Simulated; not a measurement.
## What other settings do to the phonons of BaScGe (built on the sites of a database entry of BaAlGe)

Which inputs matter for the phonons of BaScGe (built on the sites of a database entry of BaAlGe), and which break the run?

Program: an electronic-structure code. Level of theory: DFT PBEsol, scalar-relativistic, plane waves, PAW. Results are calculated unless marked as measured.

This is a report of a sequence of runs, with most program output left out.

The structure was built from a prototype and need not be the compound's stable phase.

### 1. The starting structure

Symmetry: P-6m2, No. 187, hexagonal system. Conventional cell: a = 4.661 Å, b = 4.661 Å, c = 4.817 Å, α = 90.00°, β = 90.00°, γ = 120.00°. Nearest to Ba lie 6 Sc at 3.61 Å and 6 Ge at 3.61 Å. Nearest to Sc lie 3 Ge at 2.69 Å and 6 Ba at 3.61 Å. Nearest to Ge lie 3 Sc at 2.69 Å and 6 Ba at 3.61 Å. Farther neighbours are not listed.

### 2. Modes at Γ

The cell comes from relaxations at this level that are not shown. The zone centre comes first: it holds the modes that light can see, as far as symmetry allows. No field response is asked, since the mesh shows no gap.

input.yaml

```yaml
crystal:
  lattice:
    - [4.6605159832, 2.9225e-06, 0.0]
    - [-2.3302605226, 4.036123775, 0.0]
    - [0.0, 0.0, 4.8169511291]
  atoms:
    - { symbol: Ba, position: [0.0, 0.0, 0.0] }
    - { symbol: Sc, position: [0.6666666667, 0.3333333333, 0.5] }
    - { symbol: Ge, position: [0.3333333333, 0.6666666667, 0.5] }
kpoints:
  mp_grid: { grid: [12, 12, 10] }
hamiltonian:
  xc: pbesol
scf:
  occupations: { method: methfessel_paxton, width: 0.2 }
output:
  eigenvalues: true
phonons:
  method: dfpt
```

Run with:

```
$ dft run input.yaml --threads 8 --pin off --max-ram 14336MiB --backend cpu --events-out ev --progress --plain --runs-dir out
```

Run time: 29 s. Hardware: 8 threads of AMD EPYC 9B45 (Zen 5), shared host; peak memory 3.2 GiB; 3.2 min of CPU time.

Numbers from this step:

```yaml
volume_per_atom: 30.20 Å³
gap_on_the_k_mesh: 0 eV
sum_rule_residual_before_enforcement: 4.09e-5 eV/Å²
point_group: -6m2
highest_optical_mode_at_the_zone_centre_no_lo_to_term: 241.4 cm⁻¹
lowest_optical_zone_centre_mode: 75.2 cm⁻¹
```

Patterns of degenerate modes are one choice out of their space. Modes at Γ, with each element's share of the kinetic energy:

```
mode  frequency (cm⁻¹)  symmetry  Ba %  Sc %  Ge %
   1               0.0  acoustic    54    18    28
   2               0.0  acoustic    54    18    28
   3               0.0  acoustic    54    18    28
   4              75.2      A2''    18    10    71
   5             106.9        E'    46    17    37
   6             106.9        E'    46    17    37
   7             153.5      A2''    28    72     0
   8             241.4        E'     0    65    35
   9             241.4        E'     0    65    35
```

Displacements in mode 4 (75.2 cm⁻¹), the largest set to 1:
```
Ba1  0.00  0.00 -0.37
Sc2  0.00  0.00 -0.48
Ge3  0.00  0.00  1.00
```

Displacements in mode 6 (106.9 cm⁻¹), the largest set to 1:
```
Ba1  0.00  0.81  0.00
Sc2  0.00 -0.87  0.00
Ge3  0.00 -1.00  0.00
```

Before it was imposed, the acoustic sum rule was missed by 4.1e-5 eV/Å². Small misses are needed for a sound result but don't prove that mesh and cutoff are converged. The lowest optical mode is real, 75.2 cm⁻¹.

### 3. Phonons on a q mesh

Stability and thermal properties need the whole zone. Linear response on a 3×3×2 q mesh gives force constants as far as a supercell of that size would.

Changes to input.yaml since step 2:

```diff
@@ -19 +19,9 @@
   method: dfpt
+  qmesh: [3, 3, 2]
+  temperatures: { t_max: 1000, t_step: 50 }
+  qpath:
+    path:
+      - [[0.0, 0.0, 0.0], [0.5, 0.0, 0.0], [0.33333333, 0.33333333, 0.0], [0.0, 0.0, 0.0], [0.0, 0.0, 0.5], [0.5, 0.0, 0.5], [0.33333333, 0.33333333, 0.5], [0.0, 0.0, 0.5]]
+      - [[0.5, 0.0, 0.5], [0.5, 0.0, 0.0]]
+      - [[0.33333333, 0.33333333, 0.5], [0.33333333, 0.33333333, 0.0]]
+    npoints: 10
```

Elapsed: 3.7 min, on 8 threads; peak memory 4.4 GiB; 27 min of CPU time.

This step gave:

```yaml
sum_rule_residual_before_enforcement: 3.02e-5 eV/Å²
lowest_frequency_on_the_path: -67.96 cm⁻¹
highest_frequency_on_the_path_or_at_a_solved_wavevector: 247.6 cm⁻¹
lowest_mode_on_the_q_mesh_acoustic_modes_at_gamma_apart: -65.23 cm⁻¹
```

Frequencies (cm⁻¹) solved at each irreducible wavevector; negative means imaginary. Frequencies by wavevector, by row:

```
q in reciprocal lattice units  star  mode 1  mode 2  mode 3  mode 4  mode 5  mode 6  mode 7  mode 8  mode 9
                        0 0 0     1       0       0       0    75.2   106.9   106.9   153.5   241.4   241.4
                     0 0 -0.5     1   -34.6    69.4    69.4    71.3    71.3      87      94   241.9   241.9
                   0 0.3333 0     6    52.8    54.4    79.2      81    95.8   136.8   140.1     235   244.2
                0 0.3333 -0.5     6   -65.2    66.5    67.9      81    82.8    93.1   141.9   231.9   243.7
              0.3333 0.3333 0     2    70.9    78.3    79.8    83.6    99.5   121.2   172.7   216.3   247.6
           0.3333 0.3333 -0.5     2   -64.9    59.6    66.5    84.4    87.1   110.8     172   219.2   247.2
```

Symmetry leaves 6 wavevectors to solve. The lowest mode among them, the acoustic zeros apart, lies at q = (0, 0.333, -0.5) and is imaginary, 65.2i cm⁻¹, so the energy falls along it.

### 4. Test: a typed displacement of 0.3 Å

The change under test: a typed displacement of 0.3 Å. A short step drowns in force noise and a long one picks up anharmonic terms. Against the base run the input also has finite displacements, to which this key belongs, in place of linear response, in the unit cell and a cap on SCF iterations.

input.yaml, the sections that differ from step 3:

```yaml
scf:
  occupations: { method: methfessel_paxton, width: 0.2 }
  max_iter: 50
phonons:
  method: fd
  supercell: [1, 1, 1]
  amplitude: 0.3
# crystal, kpoints, hamiltonian, output: as in step 3
```

Elapsed: 54 s, on 8 threads; peak memory 1.2 GiB; 6.8 min of CPU time.

This step gave:

```
sum-rule residual before enforcement                    : 3.12e-4 eV/Å²
highest optical mode at the zone centre (no LO-TO term) : 241.5 cm⁻¹
lowest optical zone-centre mode                         : 75.23 cm⁻¹
```

Patterns of degenerate modes are one choice out of their space. The modes at Γ (shares of kinetic energy by element, %):

```
mode  frequency (cm⁻¹)  symmetry  Ba %  Sc %  Ge %
   1               0.0  acoustic    54    18    28
   2               0.0  acoustic    54    18    28
   3               0.0  acoustic    54    18    28
   4              75.2      A2''    18    10    71
   5             106.9        E'    46    17    37
   6             106.9        E'    46    17    37
   7             153.5      A2''    28    72     0
   8             241.5        E'     0    65    35
   9             241.5        E'     0    65    35
```

With finite displacements and a typed displacement of 0.3 Å in place of linear response, the modes at Γ move by less than 0.1 cm⁻¹. The program judged the typed step too long and went on with 0.01875 Å, as its log says.

### 5. Outcome

* highest optical mode at the zone centre (no LO-TO term), base: 241 cm⁻¹
* lowest optical zone-centre mode, base: 75.2 cm⁻¹
* highest optical mode at the zone centre (no LO-TO term), a typed displacement of 0.3 Å: 241 cm⁻¹
* lowest optical zone-centre mode, a typed displacement of 0.3 Å: 75.2 cm⁻¹

**Reading.** With finite displacements and a typed displacement of 0.3 Å in place of linear response, the modes at Γ move by less than 0.1 cm⁻¹. The program judged the typed step too long and went on with 0.01875 Å, as its log says. The base run itself has imaginary modes: it ran to its end, but the structure is not a minimum. With no gap, or one that is small against the smearing, the frequencies hang on the k mesh and the smearing, most of all near Kohn anomalies. The phonon runs are without spin polarisation, although the cell has an odd electron count. Spin-orbit coupling is left out, which can matter for the heavy elements here. A phonon run warned that its eigensolver left some bands unconverged in a pass. The starting cell was built on a prototype and not taken from a measurement, so the phase need not exist. These are harmonic frequencies at zero temperature: anharmonic shifts, linewidths and thermal expansion are left out.

[Logs are printed without paths, hosts, clocks, repeated set-up lines and the standing remarks that a program may print on its own settings, such as how far it seeks lower states.]

[Hosts, paths, dates, database ids (printed as entryN), source tags and the programs' standing remarks are cut or masked in the printed files.]
